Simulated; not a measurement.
# Stack of honeycomb ZnO under 2H-WS2, shifted by two thirds of the diagonal in a perpendicular field, part 2 of 2

What dipole does a perpendicular field induce in the stack of honeycomb ZnO under 2H-WS2, shifted by two thirds of the diagonal, and does the gap follow? A positive field points along +c.

Plane-wave DFT, PBE-D3(BJ), built-in PAW.

So far. Step 2 (Relaxation): The lattice constant a goes from 3.235 to 3.212 Å.

**3. Single point, field 0, start network**

A sawtooth potential applies the field, turning back in the middle of the vacuum. With the dipole correction the typed value is the field outside the slab. The induced dipole is small, so the SCF threshold is tight.

The cell differs from the one that the last finished run ended in (c 43.826 → 24.096 Å).

The input, input.yaml:

```yaml
crystal:
  lattice:
    - [3.2116763032, 0.0, 0.0]
    - [-1.6058381516, 2.7813932673, 0.0]
    - [0.0, 0.0, 24.0960306044]
  atoms:
    - { symbol: O, position: [0.6666666667, 0.3333333333, 0.3735055017] }
    - { symbol: Zn, position: [0.3333333333, 0.6666666667, 0.3751981529] }
    - { symbol: S, position: [0.0, 0.0, 0.4972591643] }
    - { symbol: W, position: [0.6666666667, 0.3333333333, 0.5618519503] }
    - { symbol: S, position: [0.0, 0.0, 0.6264944983] }
kpoints:
  mp_grid: { grid: [18, 18, 1] }
  band_path:
    path: [[0, 0, 0], [0.5, 0, 0], [0.33333333, 0.33333333, 0], [0, 0, 0]]
    npoints: 16
hamiltonian:
  xc: pbe
  dispersion: d3bj
scf:
  occupations: { method: fermi_dirac, width: 0.02585 }
  convergence: { dr2_threshold: 1.0e-10 }
efield:
  axis: 3
  dipole_correction: true
  ramp_position: 0.97
  ramp_width: 0.06
  amplitude: 0
output:
  dos: { projected: true, e_range: [-6, 5] }
  write_potential: true
  write_density: true
  volumetric_format: npy
  elf: true
```

Run with:

```
dft run input.yaml --threads 2 --pin off --max-ram 4096MiB --backend cpu --events-out ev --progress --plain --runs-dir out
```

Numbers of over 12 decimals in the logs are rounded to 6 here.

Output:

```text
[...]
Crystal: 5 atoms, lattice volume = 215.248 Å³
Basis set: ecut = 420 eV, 4269 PW (Γ)
Bands: 27, of which v1, the nominal top of the filled ones, is band 22 counted from 1 (21 counted from 0)
Symmetry: 6 space group operations
[...]
k-points: 37 of 324 (time reversal used)
[...]
SCF iter   1: F=—  HF=-16079.105151 eV  |F-HF|=—  |Δ(HF+E_count)|=         —  Δρ=3.23e-3  dr2=3.76e-2  ethr=1.77e-3  p=-0.037 e·Å  D=-3.08e-2 V/Å  ΔV_dip=0.74 eV  dr2_dipole=1.06e-2  V_vac-E_F(+/−)=5.11/4.37 eV  ⟨swp⟩=10.1  Hψ=5771  notcnv=0
efield: sawtooth ramp at fractional position 0.9700 (set: `efield.ramp_position`, or a place that a band, a saddle search or an elastic batch's reference lends), width 0.0600; the density the first Hamiltonian is built on has a dipole p = -0.037 e·Å; the dipole correction subtracts the counter field D = -3.08e-2 V/Å, which shifts the + side's vacuum level by +0.74 eV against the − side's; the planar-averaged density in the ramp window peaks in size at 1.8e-5 e/Å³
[...]
SCF iter   2: F=—  HF=-16079.127093 eV  |F-HF|=—  |Δ(HF+E_count)|=   2.19e-2  Δρ=3.64e-3  dr2=2.00e-1  ethr=8.54e-5  p=0.043 e·Å  D=3.60e-2 V/Å  ΔV_dip=-0.87 eV  dr2_dipole=5.81e-2  V_vac-E_F(+/−)=4.03/4.90 eV  ⟨swp⟩=3.6  Hψ=2211  notcnv=0  defer=37
[...]
SCF iter  13: F=-16079.105099 eV  HF=-16079.105099 eV  |F-HF|=2.73e-11  |Δ(HF+E_count)|=  1.33e-10  Δρ=1.02e-7  dr2=2.33e-11  ethr=1.00e-12  p=0.007 e·Å  D=5.63e-3 V/Å  ΔV_dip=-0.14 eV  dr2_dipole=1.84e-12  V_vac-E_F(+/−)=4.51/4.65 eV  ⟨swp⟩=8.5  Hψ=3606  notcnv=0
SCF 1 converged in 13 iterations: F = -16079.105099 eV  dr2 = 2.33e-11
[...]
NSCF: frozen V_eff on 49 k-points
efield: sawtooth ramp at fractional position 0.9700 (kept from the solve that this one continues, or follows in the run), width 0.0600; the density the first Hamiltonian is built on has a dipole p = 0.007 e·Å; the dipole correction subtracts the counter field D = 5.63e-3 V/Å, which shifts the + side's vacuum level by -0.14 eV against the − side's; the planar-averaged density in the ramp window peaks in size at 2.3e-6 e/Å³
[...]
SCF converged after 13 iterations
Free energy (F): -16079.105099 eV
[...]
Internal energy: -16079.105099 eV  (E = F + TS)
E sigma→0 (E₀):  -16079.105099 eV
Fermi energy:    0.976023 eV
Dipole field:    D = 0.005632 V/Å  (p = 0.006699 e·Å, saw-weighted, corrected)
Work function:   Φ+ = 4.5123 eV   Φ− = 4.6480 eV
Levels:          The Fermi level and band energies are counted from a zero that moves with the ramp; work functions are not
[...]
--- Band table (eV; the first three rows and the last of 37) ---
  k-point 0: bands = [... 18 lower, -1.7112, -0.1574, 0.5348, 0.5348, 2.5339, 2.5339, 2.7262, 2.7262, ... 1 higher]
  k-point 1: bands = [... 18 lower, -1.5658, -0.2032, 0.3788, 0.4757, 2.4559, 2.5532, 2.6291, 2.6818, ... 1 higher]
  k-point 2: bands = [... 18 lower, -1.4282, -0.3707, 0.0087, 0.3063, 2.2870, 2.4067, 2.5581, 2.8898, ... 1 higher]
  k-point 36: bands = [... 18 lower, -3.3401, -2.5085, -0.4136, -0.2947, 1.4103, 3.0147, 3.6980, 5.1008, ... 1 higher]
```

Run time: 40 s. Hardware: 2 threads of Arm Neoverse N1, shared host; peak memory 0.54 GiB.

The column dr2 measures how far the density is from self-consistency, as an energy; F and HF (Harris–Foulkes) agree once it is small.

This step gave:

- dipole along the normal: 0.006699 e·Å
- gap along the path: 0.8756 eV
- smallest direct gap along the path: 1.705 eV
- step between the vacuum levels: -0.1357 eV
- ionisation energy, upper face: 4.954 eV
- electron affinity, upper face: 4.078 eV
- ionisation energy, lower face: 5.089 eV
- gap, the smaller of path and mesh: 0.8756 eV

Running mean over a fixed 2.5 Å (it still follows the layers) of the planar mean; the ramp of the sawtooth is left out. Electron's electrostatic potential energy less the Fermi level against z:

```csv
z (Å),electron's electrostatic potential energy less the Fermi level (eV)
3.0,4.65
3.5,4.65
4.0,4.65
4.5,4.65
5.0,4.65
5.5,4.64
6.0,4.62
6.5,4.53
7.0,4.11
7.5,1.98
8.0,-1.63
8.5,-3.82
9.0,-4.27
9.5,-4.13
10.0,-2.73
10.5,-1.03
11.0,-1.34
11.5,-3.33
12.0,-6.47
12.5,-10.4
13.0,-12.1
13.5,-12.0
14.0,-12.1
14.5,-10.8
15.0,-7.03
15.5,-3.57
16.0,-1.06
16.5,1.59
17.0,3.65
17.5,4.34
18.0,4.48
18.5,4.50
19.0,4.51
19.5,4.51
20.0,4.51
20.5,4.51
21.0,4.51
```

The density of states has structure finer than the step of the table below, so its rows give means over 0.2 eV, whole bins alone (the curve runs from -6 to 1.44 eV). Peaks (eV: height): -5.97: 16.8, -5.70: 12.4, -5.56: 32.7, -5.39: 40.4, -5.23: 19.5, -4.68: 20.6, 1.39: 10.7.

Table of density of states by energy, zero at the Fermi level of the run, which the smearing sets inside the gap; means over each step:

```csv
energy (eV),density of states (states/eV a cell)
-5.8,5.28
-5.6,10.8
-5.4,11.6
-5.2,7.85
-5.0,1.60
-4.8,2.42
-4.6,7.41
-4.4,3.95
-4.2,3.29
-4.0,3.24
-3.8,2.50
-3.6,3.45
-3.4,3.87
-3.2,5.21
-3.0,5.36
-2.8,2.96
-2.6,2.11
-2.4,4.04
-2.2,4.05
-2.0,4.67
-1.8,4.72
-1.6,4.70
-1.4,2.67
-1.2,1.08
-1.0,0.660
-0.8,0.603
-0.6,0.543
-0.4,0.104
-0.2,0
0.0,0
0.2,0
0.4,0.0264
0.6,0.282
0.8,0.933
1.0,3.29
1.2,3.68
```

Projected DOS per atom over height of the atomic layer and energy from the Fermi level. Layers: ZnO S W S from below.

Values in states/eV, 22 rows by 4 columns, each cell a mean:
```
0.05 0.76 3.08 0.75
0.04 0.45 1.59 0.46
0.00 0.01 0.24 0.01
0.00 0.00 0.00 0.00
0.00 0.00 0.00 0.00
0.08 0.00 0.00 0.00
0.28 0.01 0.01 0.00
0.30 0.05 0.13 0.03
1.02 0.13 0.63 0.11
1.49 0.27 1.16 0.22
0.85 0.45 1.71 0.52
0.98 0.36 0.49 0.51
0.64 0.70 0.16 0.70
0.75 1.57 0.72 1.61
0.49 0.98 0.87 1.01
0.49 0.53 0.63 0.51
0.73 0.56 0.66 0.56
0.54 1.02 1.00 1.04
0.19 1.00 0.94 1.00
2.17 0.39 0.48 0.53
4.32 1.37 1.16 1.23
2.46 0.64 0.60 0.81
```
Columns: height of the atomic layer (Å) from 9.02 to 15.1 (not evenly spaced); rows upwards: energy from the Fermi level (eV) from -5.96 to 1.42.

Electronic bands along the path, in eV, zero at the Fermi level of the run, which the smearing sets inside the gap:

```csv
point,band 19,band 20,band 21,band 22,band 23,band 24,band 25,band 26
Γ,-2.69,-1.13,-0.44,-0.44,1.56,1.56,1.75,1.75
halfway,-2.51,-2.28,-1.97,-1.42,1.12,1.25,1.83,2.77
M,-2.64,-2.47,-2.15,-1.60,1.47,1.93,2.77,3.42
halfway,-3.36,-3.16,-1.72,-1.49,1.16,2.19,2.51,3.45
K,-4.32,-3.48,-1.39,-1.27,0.43,2.04,2.72,4.12
halfway,-2.60,-2.14,-2.09,-1.90,0.82,1.51,1.67,3.22
Γ,-2.69,-1.13,-0.44,-0.44,1.56,1.56,1.75,1.75
```

ELF in the ca plane at fractional y = 0.333, with atoms of O and W within 0.2 Å of it. It is the smooth field of the valence electrons, not physical close to the nuclei.

Ten even steps from '0' (0.00) to '9' (0.82), each cell a mean:
```
00000000000000000013677752003565346633665320
00000000000000000136998984000133476773331000
00000000000000000147984995100122582384221000
00000000000000000136998984000233377763331000
00000000000000000013566641013566335534665421
00000000000000000001122210037888632347888753
00000000000000000001112110048998753457999874
00000000000000000001122210026888632246888753
```
Columns run along c (16.0 Å, from fractional 0.04 to 0.71 of the cell), rows up along a (3.2 Å). Atoms in or near the plane, at fractional coordinates: O at (0.37, 0.67), W at (0.56, 0.67).

Valence density in the ca plane at fractional y = 0.333, with atoms of O and W within 0.2 Å of it. It is the smooth field of the valence electrons, not physical close to the nuclei.

Values in e/Å³, 5 rows by 16 columns, each cell a mean:
```
0.0 0.0 0.0 0.0 0.0 0.1 1.4 0.5 0.1 0.2 1.0 2.5 0.4 0.1 0.0 0.0
0.0 0.0 0.0 0.0 0.0 0.2 4.6 1.5 0.0 0.1 2.2 4.6 0.6 0.1 0.0 0.0
0.0 0.0 0.0 0.0 0.0 0.1 1.5 0.6 0.1 0.2 1.1 2.6 0.4 0.1 0.0 0.0
0.0 0.0 0.0 0.0 0.0 0.0 0.3 0.2 0.1 0.4 0.4 0.4 0.5 0.3 0.0 0.0
0.0 0.0 0.0 0.0 0.0 0.0 0.3 0.2 0.1 0.4 0.4 0.3 0.5 0.3 0.0 0.0
```
Columns run along c (16.0 Å, from fractional 0.10 to 0.77 of the cell), rows up along a (3.2 Å). Atoms in or near the plane, at fractional coordinates: O at (0.37, 0.67), W at (0.56, 0.67).

Electrostatic potential energy in the ca plane at fractional y = 0.333, with atoms of O and W within 0.2 Å of it. With pseudopotentials it is smooth inside the atoms' cores, unlike the true potential.

Ten even steps from '0' (-48 eV) to '9' (6 eV), each cell a mean:
```
99999999999999999999987899999988742257899999
99999999999999999999831499999998500015899999
99999999999999999999710289999998400005899999
99999999999999999999842599999998510016899999
99999999999999999999988899999988753357889999
99999999999999999999988899999888887788888999
99999999999999999999987899999877888888778999
99999999999999999999988899999888887788888999
```
Columns run along c (16.0 Å, from fractional 0.04 to 0.71 of the cell; values clipped at the 3rd and 97th percentile), rows up along a (3.2 Å). Atoms in or near the plane, at fractional coordinates: O at (0.37, 0.67), W at (0.56, 0.67).

The gap is 0.88 eV, with the valence edge 4.95 eV and the conduction edge 4.08 eV under the upper vacuum level. Spin-orbit coupling, left out in this run, matters for the bands of elements this heavy.

**4. Atoms held, field 0.1 V/Å**

input.yaml: that of step 3 with these lines changed.

```diff
@@ -25,7 +25,6 @@
   dipole_correction: true
-  ramp_position: 0.97
-  ramp_width: 0.06
-  amplitude: 0
+  ramp_position: 0.9481
+  ramp_width: 0.0984
+  amplitude: 0.1
 output:
-  dos: { projected: true, e_range: [-6, 5] }
   write_potential: true
@@ -33,2 +32 @@
   volumetric_format: npy
-  elf: true
```

Output:

```text
[...]
Crystal: 5 atoms, lattice volume = 215.248 Å³
Basis set: ecut = 420 eV, 4269 PW (Γ)
Bands: 27, of which v1, the nominal top of the filled ones, is band 22 counted from 1 (21 counted from 0)
Symmetry: 6 space group operations
[...]
k-points: 37 of 324 (time reversal used)
[...]
k-point 0: bands = [... 18 lower, -1.7083, -0.1261, 0.4878, 0.4878, 2.5706, 2.5706, 2.6694, 2.7645, ... 1 higher]
  k-point 1: bands = [... 18 lower, -1.5495, -0.1747, 0.3355, 0.4287, 2.4779, 2.5854, 2.6641, 2.7219, ... 1 higher]
  k-point 2: bands = [... 18 lower, -1.4108, -0.3575, -0.0172, 0.2593, 2.3119, 2.4485, 2.5953, 2.9277, ... 1 higher]
  k-point 36: bands = [... 18 lower, -3.3861, -2.4758, -0.4611, -0.2577, 1.4474, 3.0493, 3.7358, 5.1385, ... 1 higher]
[key lines of the parts left out:]
SCF converged after 18 iterations
Free energy (F): -16079.107573 eV
Fermi energy:    0.971079 eV
Dipole field:    D = 0.035970 V/Å  (p = 0.042787 e·Å, saw-weighted, corrected)
```

Wall time 46 s (2 threads); peak memory 0.54 GiB; 91 s of CPU time.

The dipole is 0.0428 e·Å, 0.0361 e·Å from its value without field, and the gap 0.960 eV.

**5. Single point, field -0.1 V/Å**

input.yaml: that of step 4 with these lines changed.

```diff
@@ -27,3 +27,3 @@
   ramp_width: 0.0984
-  amplitude: 0.1
+  amplitude: -0.1
 output:
```

Output:

```text
[...]
Crystal: 5 atoms, lattice volume = 215.248 Å³
Basis set: ecut = 420 eV, 4269 PW (Γ)
Bands: 27, of which v1, the nominal top of the filled ones, is band 22 counted from 1 (21 counted from 0)
Symmetry: 6 space group operations
[...]
k-points: 37 of 324 (time reversal used)
[...]
k-point 0: bands = [... 18 lower, -1.7136, -0.1894, 0.5797, 0.5797, 2.4957, 2.4957, 2.6869, 2.6869, ... 1 higher]
  k-point 1: bands = [... 18 lower, -1.5810, -0.2331, 0.4210, 0.5207, 2.4270, 2.5188, 2.5922, 2.6412, ... 1 higher]
  k-point 2: bands = [... 18 lower, -1.4450, -0.3900, 0.0384, 0.3512, 2.2581, 2.3647, 2.5196, 2.8509, ... 1 higher]
  k-point 36: bands = [... 18 lower, -3.2958, -2.5414, -0.3680, -0.3329, 1.3721, 2.9785, 3.6591, 5.0618, ... 1 higher]
[key lines of the parts left out:]
SCF converged after 18 iterations
Free energy (F): -16079.106234 eV
Fermi energy:    0.979395 eV
Dipole field:    D = -0.024732 V/Å  (p = -0.029419 e·Å, saw-weighted, corrected)
```

The job ended after 46 s (2 threads; peak memory 0.54 GiB; 90 s of CPU time).

The dipole is -0.0294 e·Å, -0.0361 e·Å from its value without field, and the gap 0.792 eV.

**6. Response, atoms held**

This step: plane-wave DFT, PBE-D3(BJ), built-in PAW; response to a field along the normal, atoms held.

The dipoles give the slope, and the difference of two potentials shows where the field is screened.

This step gave:

```yaml
equivalent_conductor_thickness_p_eps_0ae: 7.313 Å
distance_between_the_outer_atoms: 6.096 Å
```

The dipole of the cell by applied field:

```csv
applied field (V/Å),dipole of the cell (e·Å)
-0.1000,-0.0294
0.0000,0.00670
0.1000,0.0428
```

Local field over the applied field, running mean. From the potentials at -0.1 and 0.1 V/Å; running mean over 2.8 Å. Table of local field over applied field by z:

z (Å), local field over applied field and a bar:
```
        5      0.996 ##############################
        6      0.966 #############################
        7      0.802 ########################
        8      0.493 ##############
        9      0.278 #######
       10      0.261 #######
       11      0.260 ######
       12      0.151 ###
       13      0.056 
       14      0.056 
       15      0.178 ####
       16      0.466 #############
       17      0.778 #######################
       18      0.958 #############################
       19      0.995 ##############################
       20      0.999 ##############################
```

Electrons, planar mean, per unit field. The induced electron density by z:

```csv
z (Å),induced electron density (e/Å³ per V/Å)
4.02,1.2e-6
4.46,3.7e-6
4.91,1.1e-5
5.35,3.0e-5
5.80,8.3e-5
6.25,2.2e-4
6.69,5.3e-4
6.99,9.4e-4
7.44,0.00204
7.88,0.00362
8.33,0.00372
8.78,-2.3e-4
9.22,7.1e-4
9.67,-0.00248
10.11,-0.00207
10.56,1.3e-4
11.01,0.00202
11.45,0.00176
11.90,7.9e-4
12.20,8.2e-4
12.64,-7.2e-5
13.09,-3.1e-4
13.54,-2.0e-4
13.98,4.7e-4
14.43,1.5e-4
14.87,-0.00108
15.32,-9.6e-4
15.77,-0.00293
16.21,-0.00346
16.66,-0.00208
17.11,-9.6e-4
17.40,-5.4e-4
17.85,-2.2e-4
18.30,-8.4e-5
18.74,-3.1e-5
19.19,-1.1e-5
19.63,-4.0e-6
20.08,-1.4e-6
```

The smaller of the gaps on the path and on the k-mesh, counted as 0 under 0.03 eV. Table of gap by applied field:

```csv
applied field (V/Å),gap (eV)
-0.1000,0.792
0.0000,0.876
0.1000,0.960
```

By hand: between -0.1 and 0.1 V/Å the dipole changes by 0.07221 e·Å, a slope of 0.3610 e·Å²/V. A perfect conductor of thickness t has p = ε₀AEt, so t = 180.95 × 0.3610 / 8.933 = 7.31 Å (e/ε₀ = 180.95 V·Å, A in Å²).

The induced dipole is that of a conductor 7.31 Å thick.

**7. Results**

```json
{
 "gap without field": "0.876 eV",
 "ionisation energy, upper face": "4.95 eV",
 "electron affinity, upper face": "4.08 eV",
 "step between the vacuum levels": "-0.136 eV",
 "equivalent conductor thickness, atoms held": "7.31 Å"
}
```

The induced dipole equals that of a perfect conductor 7.31 Å thick, while the outer atoms lie 6.10 Å apart; an out-of-plane ε follows only once a thickness t is chosen, by 1 − 1/ε = 7.31 Å / t. The two faces differ: the vacuum level above lies 0.14 eV lower than the one below. The gap goes from 0.88 eV to 0.79 eV at -0.1 V/Å. With the field reversed the gap is 0.96 eV at 0.1 V/Å. Semilocal functionals give gaps that are too small, and excitons are not included. Spin-orbit coupling is left out, which matters for the bands of elements this heavy.

[Logs are printed without paths, hosts, clocks, repeated set-up lines and the standing remarks that a program may print on its own settings, such as how far it seeks lower states.]

[Hosts, paths, dates, database ids (printed as entryN), source tags and the programs' standing remarks are cut or masked in the printed files.]

[Maps of the electrostatic potential energy from the program leave out the sawtooth potential of an applied field or a dipole correction, so their vacuum need not be flat; planar profiles and work functions include it.]
